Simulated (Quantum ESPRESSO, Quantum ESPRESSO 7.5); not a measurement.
# 1T-VS2, 1 layer: cutoff convergence

Wanted: the cheapest sound input for 1T-VS2, 1 layer, from a series that sets result against time.

Main program and level: Quantum ESPRESSO 7.5; plane-wave DFT, PBE, GBRV ultrasoft pseudopotentials.

**1. Set-up**

The cell holds 3 atoms: 2 S and 1 V. Its edges and angles: a = 3.170 Å, b = 3.170 Å, c = 20.248 Å, α = 90.0°, β = 90.0°, γ = 120.0°. It derives from VS2. Vacuum lies along c.

Coordinates:

```cif
data_structure
_symmetry_space_group_name_H-M 'P 1'
_symmetry_Int_Tables_number 1
_cell_length_a 3.1700
_cell_length_b 3.1700
_cell_length_c 20.2485
_cell_angle_alpha 90.000
_cell_angle_beta 90.000
_cell_angle_gamma 120.000
_cell_volume 176.21
loop_
_atom_site_label
_atom_site_type_symbol
_atom_site_fract_x
_atom_site_fract_y
_atom_site_fract_z
_atom_site_occupancy
S1 S 0.66667 0.33333 0.91978 1
V2 V 0.00000 0.00000 0.00000 1
S3 S 0.33333 0.66667 0.08022 1
```

**2. Ground state: ecutwfc 60 Ry, ecutrho 300 Ry**

The first run is the reference of the series.

Contents of c0.in:

```
&control
  prefix = 'c0'
  outdir = './out'
  pseudo_dir = './pseudo'
  calculation = 'scf'
  tprnfor = .true.
/
&system
  ibrav = 0
  nat = 3
  ntyp = 2
  ecutwfc = 60
  ecutrho = 300
  occupations = 'smearing'
  smearing = 'fd'
  degauss = 0.004
  assume_isolated = 'esm'
  esm_bc = 'bc1'
  nspin = 2
  starting_magnetization(2) = 0.17
/
&electrons
  conv_thr = 1e-07
  mixing_beta = 0.4
  electron_maxstep = 120
  mixing_mode = 'local-TF'
/
ATOMIC_SPECIES
  S   32.0600  s_pbe_v1.4.uspp.F.UPF
  V   50.9415  v_pbe_v1.4.uspp.F.UPF
CELL_PARAMETERS angstrom
  3.17000000000000 0.00000000000000 0.00000000000000
  -1.58500000000000 2.74530052999667 0.00000000000000
  0.00000000000000 0.00000000000000 20.24849236826357
ATOMIC_POSITIONS crystal
  S   0.666666666667 0.333333333333 -0.080215660237
  V   0.000000000000 0.000000000000 0.000000000000
  S   0.333333333333 0.666666666667 0.080215660237
K_POINTS automatic
  12 12 1 0 0 0
```

Run with:

```
> OMP_NUM_THREADS=1 mpirun -n 4 pw.x -nk 4 -in c0.in > c0.out
```

The log of the run:

```text
Program PWSCF v.7.5 starts
[citation notice left out]

     Parallel version (MPI & OpenMP), running on       4 processor cores
     Number of MPI processes:                 4
     Threads/MPI process:                     1

     MPI processes distributed on     1 nodes
[...]
Current dimensions of program PWSCF are:
     Max number of different atomic species (ntypx) = 10
     Max number of k-points (npk) =  40000
     Max angular momentum in pseudopotentials (lmaxx) =  4
     Message from routine setup:
     using ibrav=0 with symmetry is DISCOURAGED, use correct ibrav instead

     K-points division:     npool     =       4
     Subspace diagonalization in iterative solution of the eigenvalue problem:
     a serial algorithm will be used

     G-vector sticks info
     --------------------
     sticks:   dense  smooth     PW     G-vecs:    dense   smooth      PW
     Sum         745     595    169               104515    74655   11935

     Using Slab Decomposition

     bravais-lattice index     =            0
     lattice parameter (alat)  =       5.9904  a.u.
     unit-cell volume          =    1189.1550 (a.u.)^3
     number of atoms/cell      =            3
     number of atomic types    =            2
     number of electrons       =        25.00
     number of Kohn-Sham states=           17
     kinetic-energy cutoff     =      60.0000  Ry
     charge density cutoff     =     300.0000  Ry
     scf convergence threshold =      1.0E-07
     mixing beta               =       0.4000
     number of iterations used =            8  local-TF  mixing
     Exchange-correlation=  SLA  PW   PBX  PBC
                           (   1   4   3   4   0   0   0)

     Effective Screening Medium Method
     =================================
     Boundary Conditions: Vacuum-Slab-Vacuum
     total charge in unit cell        =   0.0000
     grid points for fit at edges     =        4

     celldm(1)=   5.990432  celldm(2)=   0.000000  celldm(3)=   0.000000
     celldm(4)=   0.000000  celldm(5)=   0.000000  celldm(6)=   0.000000

     crystal axes: (cart. coord. in units of alat)
               a(1) = (   1.000000   0.000000   0.000000 )
               a(2) = (  -0.500000   0.866025   0.000000 )
               a(3) = (   0.000000   0.000000   6.387537 )

     reciprocal axes: (cart. coord. in units 2 pi/alat)
               b(1) = (  1.000000  0.577350 -0.000000 )
               b(2) = (  0.000000  1.154701  0.000000 )
               b(3) = (  0.000000 -0.000000  0.156555 )

     PseudoPot. # 1 for S  read from file:
     ./pseudo/s_pbe_v1.4.uspp.F.UPF
     Pseudo is Ultrasoft + core correction, Zval =  6.0
     Generated by new atomic code, or converted to UPF format
     Using radial grid of  907 points,  6 beta functions with:
                l(1) =   0
                l(2) =   0
                l(3) =   1
                l(4) =   1
                l(5) =   2
                l(6) =   2
     Q(r) pseudized with  8 coefficients,  rinner =    1.300   1.300   1.300
                                                       1.300   1.300

     PseudoPot. # 2 for V  read from file:
     ./pseudo/v_pbe_v1.4.uspp.F.UPF
     Pseudo is Ultrasoft + core correction, Zval = 13.0
     Generated by new atomic code, or converted to UPF format
     Using radial grid of  853 points,  6 beta functions with:
                l(1) =   0
                l(2) =   0
                l(3) =   1
                l(4) =   1
                l(5) =   2
                l(6) =   2
     Q(r) pseudized with  8 coefficients,  rinner =    1.100   1.100   1.100
                                                       1.100   1.100

     atomic species   valence    mass     pseudopotential
     S                 6.00    32.06000     S ( 1.00)
     V                13.00    50.94150     V ( 1.00)

     Starting magnetic structure
     atomic species   magnetization
     S               0.000
     V               0.170

     12 Sym. Ops., with inversion, found

   Cartesian axes

     site n.     atom                  positions (alat units)
         1        S      tau(   1) = (   0.5000000   0.2886751  -0.5123805  )
         2        V      tau(   2) = (   0.0000000   0.0000000   0.0000000  )
         3        S      tau(   3) = (  -0.0000000   0.5773503   0.5123805  )

     number of k points=    19  Fermi-Dirac smearing, width (Ry)=  0.0040
                       cart. coord. in units 2pi/alat
        k(    1) = (   0.0000000   0.0000000   0.0000000), wk =   0.0069444
        k(    2) = (   0.0000000   0.0962250   0.0000000), wk =   0.0416667
        k(    3) = (   0.0000000   0.1924501   0.0000000), wk =   0.0416667
        k(    4) = (   0.0000000   0.2886751   0.0000000), wk =   0.0416667
        k(    5) = (   0.0000000   0.3849002   0.0000000), wk =   0.0416667
        k(    6) = (   0.0000000   0.4811252   0.0000000), wk =   0.0416667
        k(    7) = (   0.0000000  -0.5773503   0.0000000), wk =   0.0208333
        k(    8) = (   0.0833333   0.1443376   0.0000000), wk =   0.0416667
        k(    9) = (   0.0833333   0.2405626   0.0000000), wk =   0.0833333
        k(   10) = (   0.0833333   0.3367877   0.0000000), wk =   0.0833333
[...]
k(   19) = (   0.3333333   0.5773503   0.0000000), wk =   0.0138889

     Dense  grid:   104515 G-vectors     FFT dimensions: (  36,  36, 216)

     Smooth grid:    74655 G-vectors     FFT dimensions: (  30,  30, 192)

     Estimated max dynamical RAM per process >     223.06 MB

     Estimated total dynamical RAM >     739.14 MB
     Generating pointlists ...
     new r_m :   0.3184 (alat units)  1.9075 (a.u.) for type    1
     new r_m :   0.3184 (alat units)  1.9075 (a.u.) for type    2

     Initial potential from superposition of free atoms

     starting charge      24.9987, renormalised to      25.0000

     negative rho (up, down):  6.740E-04 4.744E-04
     Starting wfcs are   18 randomized atomic wfcs

     total cpu time spent up to now is        1.6 secs

     per-process dynamical memory:   108.9 Mb

     Self-consistent Calculation

     iteration #  1     ecut=    60.00 Ry     beta= 0.40
     Davidson diagonalization with overlap
     ethr =  1.00E-02,  avg # of iterations =  1.8

     Threshold (ethr) on eigenvalues was too large:
     Diagonalizing with lowered threshold

     Davidson diagonalization with overlap
     ethr =  5.12E-04,  avg # of iterations =  6.7

     negative rho (up, down):  4.626E-04 5.632E-04

     total cpu time spent up to now is        7.5 secs

[...]
iteration # 10     ecut=    60.00 Ry     beta= 0.40
[...]
negative rho (up, down):  6.414E-04 9.601E-04

[...]
total energy              =    -193.44124111 Ry
     estimated scf accuracy    <       0.00060162 Ry

     total magnetization       =     0.49 Bohr mag/cell
     absolute magnetization    =     0.72 Bohr mag/cell

     iteration # 11     ecut=    60.00 Ry     beta= 0.40
[...]
negative rho (up, down):  4.752E-04 8.090E-04

[...]
total energy              =    -193.44010769 Ry
     estimated scf accuracy    <       0.00146658 Ry

     total magnetization       =     0.48 Bohr mag/cell
     absolute magnetization    =     0.71 Bohr mag/cell

     iteration # 12     ecut=    60.00 Ry     beta= 0.40
[...]
negative rho (up, down):  1.088E-03 1.447E-03

[...]
total energy              =    -193.44083885 Ry
     estimated scf accuracy    <       0.00094252 Ry

     total magnetization       =     0.54 Bohr mag/cell
     absolute magnetization    =     0.81 Bohr mag/cell

     iteration # 13     ecut=    60.00 Ry     beta= 0.40
[...]
negative rho (up, down):  9.664E-04 1.268E-03

[...]
total energy              =    -193.44072692 Ry
     estimated scf accuracy    <       0.00053521 Ry

     total magnetization       =     0.51 Bohr mag/cell
     absolute magnetization    =     0.75 Bohr mag/cell

     iteration # 14     ecut=    60.00 Ry     beta= 0.40
[...]
negative rho (up, down):  7.934E-04 1.050E-03

[...]
total energy              =    -193.44031284 Ry
     estimated scf accuracy    <       0.00044397 Ry

     total magnetization       =     0.49 Bohr mag/cell
     absolute magnetization    =     0.72 Bohr mag/cell

[...]
iteration # 18     ecut=    60.00 Ry     beta= 0.40
[...]
negative rho (up, down):  5.758E-04 8.241E-04

[...]
total energy              =    -193.44034892 Ry
     estimated scf accuracy    <       0.00000432 Ry

     total magnetization       =     0.47 Bohr mag/cell
     absolute magnetization    =     0.68 Bohr mag/cell

     iteration # 19     ecut=    60.00 Ry     beta= 0.40
[...]
negative rho (up, down):  5.745E-04 8.227E-04

[...]
total energy              =    -193.44033921 Ry
     estimated scf accuracy    <       0.00000613 Ry

     total magnetization       =     0.47 Bohr mag/cell
     absolute magnetization    =     0.68 Bohr mag/cell

     iteration # 20     ecut=    60.00 Ry     beta= 0.40
[...]
negative rho (up, down):  5.788E-04 8.276E-04

[...]
total energy              =    -193.44034021 Ry
     estimated scf accuracy    <       0.00000192 Ry

     total magnetization       =     0.47 Bohr mag/cell
     absolute magnetization    =     0.68 Bohr mag/cell

     iteration # 21     ecut=    60.00 Ry     beta= 0.40
[...]
negative rho (up, down):  5.723E-04 8.203E-04

[...]
total energy              =    -193.44034488 Ry
     estimated scf accuracy    <       0.00000079 Ry

     total magnetization       =     0.47 Bohr mag/cell
     absolute magnetization    =     0.68 Bohr mag/cell

     iteration # 22     ecut=    60.00 Ry     beta= 0.40
[...]
negative rho (up, down):  5.688E-04 8.157E-04

[...]
total energy              =    -193.44034885 Ry
     estimated scf accuracy    <       0.00000036 Ry

     total magnetization       =     0.47 Bohr mag/cell
     absolute magnetization    =     0.68 Bohr mag/cell

     iteration # 23     ecut=    60.00 Ry     beta= 0.40
[...]
negative rho (up, down):  5.686E-04 8.151E-04

[...]
total energy              =    -193.44034884 Ry
     estimated scf accuracy    <       0.00000067 Ry

     total magnetization       =     0.47 Bohr mag/cell
     absolute magnetization    =     0.67 Bohr mag/cell

     iteration # 24     ecut=    60.00 Ry     beta= 0.40
[...]
negative rho (up, down):  5.704E-04 8.150E-04

[...]
total energy              =    -193.44034324 Ry
     estimated scf accuracy    <       0.00000067 Ry

     total magnetization       =     0.47 Bohr mag/cell
     absolute magnetization    =     0.67 Bohr mag/cell

     iteration # 25     ecut=    60.00 Ry     beta= 0.40
[...]
negative rho (up, down):  5.782E-04 8.230E-04

     Magnetic moment per site  (integrated on atomic sphere of radius R)
     atom   1 (R=0.318)  charge=  4.1460  magn= -0.0380
     atom   2 (R=0.318)  charge= 10.7914  magn=  0.4668
     atom   3 (R=0.318)  charge=  4.1460  magn= -0.0380

[...]
End of self-consistent calculation

 ------ SPIN UP ------------

          k = 0.0000 0.0000 0.0000 (  9377 PWs)   bands (ev):

   -70.5566 -44.3407 -44.3407 -44.3142 -19.5182 -18.6947 -10.7963  -7.9247
    -7.5686  -7.5686  -5.8892  -5.6636  -5.6636  -4.7589  -4.7588  -2.6255
    -2.6255

          k = 0.0000 0.0962 0.0000 (  9391 PWs)   bands (ev):

   -70.5556 -44.3497 -44.3428 -44.3126 -19.4196 -18.6292 -10.6810  -8.2705
    -7.5416  -7.3459  -6.1423  -5.8731  -5.8200  -4.8304  -4.6272  -2.9577
    -2.6896

          k = 0.0000 0.1925 0.0000 (  9351 PWs)   bands (ev):

   -70.5529 -44.3744 -44.3487 -44.3081 -19.1344 -18.4416 -10.3514  -8.7913
    -7.5013  -7.3825  -7.0557  -6.2121  -5.9093  -4.8434  -4.4949  -3.4496
    -2.7997

          k = 0.0000 0.2887 0.0000 (  9345 PWs)   bands (ev):

   -70.5493 -44.4079 -44.3566 -44.3020 -18.6985 -18.1603  -9.8777  -9.3225
    -8.5926  -7.5550  -7.3457  -6.3969  -6.1329  -4.7650  -4.5166  -3.4539
    -2.8455

          k = 0.0000 0.3849 0.0000 (  9351 PWs)   bands (ev):

   -70.5456 -44.4412 -44.3646 -44.2960 -18.1895 -17.8374 -10.0615  -9.6915
    -9.2421  -7.7338  -7.7211  -6.3921  -6.3693  -4.6026  -4.5670  -3.0593
    -2.8372

          k = 0.0000 0.4811 0.0000 (  9314 PWs)   bands (ev):

   -70.5429 -44.4655 -44.3704 -44.2915 -17.7628 -17.5453 -10.9012 -10.1204
    -8.9484  -7.9224  -7.8760  -6.5212  -6.3392  -4.6533  -4.3489  -2.8215
    -2.6242

[...]
the Fermi energy is    -5.5211 ev

!    total energy              =    -193.44034386 Ry
     estimated scf accuracy    <       0.00000006 Ry
     smearing contrib. (-TS)   =      -0.00150880 Ry
     internal energy E=F+TS    =    -193.43883506 Ry

     The total energy is F=E-TS. E is the sum of the following terms:
     one-electron contribution =     605.96393300 Ry
     hartree contribution      =    -307.00374100 Ry
     xc contribution           =     -36.33428061 Ry
     ewald contribution        =    -456.06474645 Ry

     total magnetization       =     0.46 Bohr mag/cell
     absolute magnetization    =     0.67 Bohr mag/cell

     convergence has been achieved in  25 iterations

     negative rho (up, down):  5.782E-04 8.230E-04

     Forces acting on atoms (cartesian axes, Ry/au):

     atom    1 type  1   force =     0.00000000   -0.00000000    0.07278490
     atom    2 type  2   force =     0.00000000    0.00000000    0.00000000
     atom    3 type  1   force =     0.00000000   -0.00000000   -0.07278490

     Total force =     0.102933     Total SCF correction =     0.000169

[...]
=------------------------------------------------------------------------------=
   JOB DONE.
=------------------------------------------------------------------------------=
[...]
```

Elapsed: 87 s, on 4 MPI ranks of Arm Neoverse V2, shared host; peak memory 0.94 GiB; 5.8 min of CPU time.

This step gave:

```
free energy                                                    : -2631.8900 eV
energy at zero smearing                                        : -2631.8797 eV
Fermi energy                                                   : -5.521 eV
magnetization                                                  : 0.46 μB
absolute magnetization                                         : 0.67 μB
site moments                                                   : -0.038, 0.4668, -0.038 μB
vacuum line at the lower end of the cell, over the Fermi level : 5.521 eV
vacuum line at the upper end of the cell, over the Fermi level : 5.521 eV
```

Electrostatic potential energy of an electron; zero at the Fermi level. The potential energy, planar mean by z:

| z (Å) | potential energy, planar mean (eV) |
| --- | --- |
| -10.0 | 5.52 |
| -9.5 | 5.52 |
| -9.0 | 5.52 |
| -8.5 | 5.52 |
| -8.0 | 5.52 |
| -7.5 | 5.52 |
| -7.0 | 5.52 |
| -6.5 | 5.52 |
| -6.0 | 5.52 |
| -5.5 | 5.52 |
| -5.0 | 5.52 |
| -4.5 | 5.52 |
| -4.0 | 5.49 |
| -3.5 | 5.39 |
| -3.0 | 4.88 |
| -2.5 | 2.33 |
| -2.0 | -7.64 |
| -1.5 | -12.8 |
| -1.0 | -4.43 |
| -0.5 | -7.98 |
| 0.0 | -15.6 |
| 0.5 | -7.98 |
| 1.0 | -4.43 |
| 1.5 | -12.8 |
| 2.0 | -7.64 |
| 2.5 | 2.33 |
| 3.0 | 4.88 |
| 3.5 | 5.39 |
| 4.0 | 5.49 |
| 4.5 | 5.52 |
| 5.0 | 5.52 |
| 5.5 | 5.52 |
| 6.0 | 5.52 |
| 6.5 | 5.52 |
| 7.0 | 5.52 |
| 7.5 | 5.52 |
| 8.0 | 5.52 |
| 8.5 | 5.52 |
| 9.0 | 5.52 |
| 9.5 | 5.52 |
| 10.0 | 5.52 |

The program's own clock; routines nest. Time by routine:

| routine | wall time (s) | calls |
| --- | --- | --- |
| PWSCF | 86.6 | 1 |
| electrons | 84.39 | 1 |
| c_bands | 52.89 | 26 |
| cegterg | 45.9 | 260 |
| h_psi | 35.63 | 1352 |
| fftw | 31.47 | 30468 |
| vloc_psi | 30.03 | 1352 |
| sum_band | 13.2 | 26 |
| mix_rho | 9.25 | 26 |
| ffts | 4.91 | 2952 |
| v_of_rho | 4.67 | 26 |
| newd | 4.32 | 26 |
| calbec | 3.64 | 1652 |
| add_vuspsi | 2.79 | 1352 |

The vacuum levels are read from the outermost 0.7 Å of the cell on either side.

The run needed 25 iterations to bring the estimated error under 1e-07 Ry; the largest force on any atom, held or free, is 1.87 eV/Å, so this geometry is far from relaxed and its levels are not those of the real material. The cell keeps a moment of 0.5 μB.

Inside the slab this potential holds the local part of the pseudopotentials, which can be repulsive at the nuclei; only its value in the vacuum has a meaning of its own.

(Continued in part 2 of 5.)

[Logs are printed without paths, hosts, clocks, repeated set-up lines and the standing remarks that a program may print on its own settings, such as how far it seeks lower states.]

[Hosts, paths, dates, database ids (printed as entryN), source tags and the programs' standing remarks are cut or masked in the printed files.]

[Maps of the electrostatic potential energy from the unnamed code leave out the sawtooth potential of an applied field or a dipole correction, so their vacuum need not be flat; planar profiles and work functions include it.]
